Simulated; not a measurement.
# Cl on Si(111): dipole against coverage (PBE, PAW set soft_1)

Does each added Cl group shift the ionisation potential of Si(111) by the same amount?

All values are computed: unnamed code, PBE, plane waves, PAW set soft_1, scalar-relativistic unless marked; slabs or sheets with vacuum, the vacuum level from the planar mean of the electrostatic potential.

| groups in the 2×2 cell | upper less lower face (eV) | dipole a group, less that of H (D) |
| --- | --- | --- |
| 1 | +0.52 | -0.70 |
| 2 | +0.83 | -0.56 |
| 3 | +1.03 | -0.47 |
| 4 | +1.17 | -0.40 |

If dipoles simply added, 4 groups would give 4/1 × +0.52 = +2.08 eV; the run gives +1.17 eV, 56 % of that. Parallel dipoles sit in each other's field, which opposes them, so each shrinks as the layer fills.

Dipoles by ΔΦ = −μ/(ε₀A), with μ the dipole of one cell along the outward normal; in working units μ (D) = −ΔΦ (eV) × A (Å²) / 37.7.

Wall times in the study that this comes from, which may hold more runs than are used here (PBE, 32 atoms, k-mesh 3×3×1, cutoff 420 eV), on shared hosts:

| run | formula | hardware | wall time |
| --- | --- | --- | --- |
| relaxation of atoms | Si24H7Cl | 4 threads of Intel Xeon at 2.50GHz (Skylake/Cascade Lake) | 2.7 min |
| SCF, states at listed k-points and DOS | Si24H7Cl | 4 threads of Intel Xeon at 2.50GHz (Skylake/Cascade Lake) | 6.7 min |
| relaxation of atoms | Si12H3Cl | 4 threads of Intel Xeon at 2.50GHz (Skylake/Cascade Lake) | 2 min |
| SCF, states at listed k-points and DOS | Si12H3Cl | 4 threads of Intel Xeon at 2.50GHz (Skylake/Cascade Lake) | 6.8 min |
| relaxation of atoms | Si24H5Cl3 | 4 threads of Intel Xeon at 2.70GHz | 46 s |
| SCF, states at listed k-points and DOS | Si24H5Cl3 | 4 threads of Intel Xeon at 2.70GHz | 3.5 min |
| relaxation of atoms | Si6HCl | 4 threads of Arm Neoverse V1 | 29 s |
| SCF, states at listed k-points and DOS | Si6HCl | 4 threads of Arm Neoverse V1 | 4.9 min |
